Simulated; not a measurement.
Consider AlAs (honeycomb monolayer).

The cell holds 2 atoms: 1 Al and 1 As. Cell: a = 4.057 Å, b = 4.057 Å, c = 24.100 Å, α = 90.0°, β = 90.0°, γ = 120.0°. Vacuum lies along c.

```xyz
2
Lattice="4.0571 0.0000 0.0000 -2.0286 3.5136 0.0000 0.0000 0.0000 24.1000" Properties=species:S:1:pos:R:3
Al    0.0000    2.3424   11.8318
As    2.0286    1.1712   12.2682
```

The structure was relaxed with PBE. The runs that relaxed it are not among those shown.

Gaps computed with an electronic-structure code without a self-energy: PBE 1.70 eV, PBE+SOC 1.70 eV and PBE0 3.25 eV.

What gap should G0W0 on PBE give (6×6×1 mesh, 666 empty bands, screening to 90 eV, PAW set soft_1 files)?

About 3.18 eV: on its mesh the run moves the gap from 1.70 eV by +1.48 eV. Among the scalar-relativistic levels given, PBE0 is nearest (+0.07 eV). Bands and cutoff are finite, so the gap is not at the basis limit. The miss can reach some tenths of an eV and take either sign; the mesh is an error of its own. The mesh in the plane is coarse for a sheet; gap and any exciton binding can still move on denser ones. The many-body steps are scalar-relativistic: spin-orbit coupling is not in them.

Wall times in the study that this comes from, which may hold more runs than are used here (AlAs, 2 atoms, cutoff 420 eV), all on 8 threads of Arm Neoverse V1, shared host:

| run | level | k-mesh | empty bands | screening cutoff | frequencies | wall time |
| --- | --- | --- | --- | --- | --- | --- |
| SCF and bands | PBE | 6×6×1 | – | – | – | 1.7 s |
| G0W0 | PBE | 6×6×1 | 666 | 90 eV | contour deformation | 4.6 min |
| SCF and bands | PBE, spin-orbit | 6×6×1 | – | – | – | 8.8 s |
| SCF and bands | PBE0 | 3×3×1 | – | – | – | 8.6 s |

[Paths, hosts, dates, memory and timing lines, banners, echoed tables and standing remarks are left out of the program output.]

[Logs are printed without paths, hosts, clocks, repeated set-up lines and the standing remarks that a program may print on its own settings, such as how far it seeks lower states.]

[Runs of the session that timed out or met a known fault of the program may be left out.]

[Cells called generated may have been cut or substituted from an entry of the Crystallography Open Database or the Materials Project.]

[Hosts, paths, dates, database ids (printed as entryN), source tags and the programs' standing remarks are cut or masked in the printed files.]
